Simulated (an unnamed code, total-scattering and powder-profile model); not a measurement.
## Na₃Be₃P₂: what the settings do to G(r)

Space group R-3m (no. 166), a = 5.0611 Å, c = 18.2124 Å.

```
site  atom    x    y       z
  6c     P  1/3  2/3  0.9165
  6c    Na    0    0  0.9106
  3b    Na  2/3  1/3     5/6
  9e    Be  1/2  1/2       0
```

A made-up structure: cell and coordinates come from a PBE relaxation of a made-up starting structure.

G(r) = 4πr[ρ(r) − ρ₀] is calculated in real space: each pair gives a Gaussian of variance (Ui + Uj)(1 − δ₂/r² + Qbroad²r²) and weight bi bj/⟨b⟩², damped by exp(−(Qdamp r)²/2) and cut at Qmax. Base settings: X-ray weights (bi = Z), Uiso P 0.0076, Na 0.0091, Be 0.0108 Å², Qmax 20 Å⁻¹, Qdamp 0.045 Å⁻¹, Qbroad 0.017 Å⁻¹, δ₂ 2.5 Å², r up to 10.0 Å.

Maxima of clear prominence from the shortest distance on (24 at most), r in Å (G in Å⁻²): 2.11 (0.4), 2.94 (3.8), 3.27 (3.5), 4.22 (3.5), 5.06 (2.0), 5.92 (3.1), 6.71 (5.1), 7.88 (2.7), 8.33 (4.0), 9.23 (0.0), 9.83 (2.8).

Change: Qmax to 35.

Maxima: 2.11 (0.6), 2.95 (3.9), 3.27 (3.6), 4.22 (3.5), 5.06 (2.0), 5.92 (3.1), 6.71 (5.1), 7.87 (2.7), 8.33 (4.0), 9.24 (0.1), 9.83 (2.9). Against the base, the maximum nearest 2.11 Å goes from 0.4 to 0.6 Å⁻² (shells may merge or split there), the r.m.s. of G beyond 7.0 Å goes from 2.25 to 2.25, the largest change of G is +0.2 Å⁻², at 2.1 Å and the ripple well below the shortest distance goes from 0.04 to 0.00. Qmax sets the resolution: a lower cut widens all peaks alike and adds ripples of period 2π/Qmax.

Change: Qmax to 8.

Maxima: 1.93 (-0.5), 3.16 (3.9), 4.19 (2.5), 5.03 (1.4), 5.89 (2.2), 6.73 (3.9), 8.18 (2.8), 9.88 (1.0). Against the base, the maximum nearest 2.11 Å goes from 0.4 to -0.5 Å⁻² (shells may merge or split there), the r.m.s. of G beyond 7.0 Å goes from 2.25 to 2.05, the largest change of G is -1.9 Å⁻², at 2.9 Å and the ripple well below the shortest distance goes from 0.04 to 0.28. Qmax sets the resolution: a lower cut widens all peaks alike and adds ripples of period 2π/Qmax.

Change: Qdamp to 0.12.

Maxima: 2.11 (0.4), 2.52 (-1.3), 2.94 (3.6), 3.27 (3.3), 4.22 (3.1), 5.06 (1.7), 5.92 (2.5), 6.71 (3.9), 7.87 (1.9), 8.33 (2.6), 9.23 (0.0), 9.83 (1.6). Against the base, the maximum nearest 2.11 Å goes from 0.4 to 0.4 Å⁻² (shells may merge or split there), the r.m.s. of G beyond 7.0 Å goes from 2.25 to 1.51 and the largest change of G is -1.4 Å⁻², at 8.3 Å. Qdamp scales G by exp(−(Qdamp r)²/2), so it lowers the near peaks least.

Change: δ₂ to 0.

Maxima: 2.10 (-0.2), 2.96 (3.2), 3.25 (3.1), 4.22 (3.2), 5.06 (1.8), 5.92 (2.9), 6.71 (5.0), 7.88 (2.7), 8.33 (3.9), 9.23 (0.0), 9.83 (2.8). Against the base, the maximum nearest 2.11 Å goes from 0.4 to -0.2 Å⁻² (shells may merge or split there), the r.m.s. of G beyond 7.0 Å goes from 2.25 to 2.23 and the largest change of G is -0.6 Å⁻², at 2.9 Å. δ₂ narrows mostly the nearest peaks, as correlated motion does.

**Question.** One more setting was changed from the base, and the maxima became 2.11 (2.2), 2.53 (2.2), 2.98 (2.0), 4.21 (2.1), 5.07 (2.3), 5.97 (-0.1), 6.74 (4.3), 8.03 (1.4), 8.76 (0.7), 9.25 (1.1). Which, and how?

Against the base, the maximum nearest 2.11 Å goes from 0.4 to 2.2 Å⁻² (shells may merge or split there), the r.m.s. of G beyond 7.0 Å goes from 2.25 to 1.31 and the largest change of G is +3.5 Å⁻², at 2.5 Å. The change: the radiation to neutrons. Distances stay, weights change with bi bj.

Measured cost of a run of the study that this comes from (unnamed code, cell relaxation, PBE, Na3Be3P2, 8 atoms, k-mesh 7×7×7, cutoff 420 eV): 19 s on 4 threads of Arm Neoverse V1, shared host.

[Logs are printed without paths, hosts, clocks, repeated set-up lines and the standing remarks that a program may print on its own settings, such as how far it seeks lower states.]

[A formula made up here can match a known compound.]
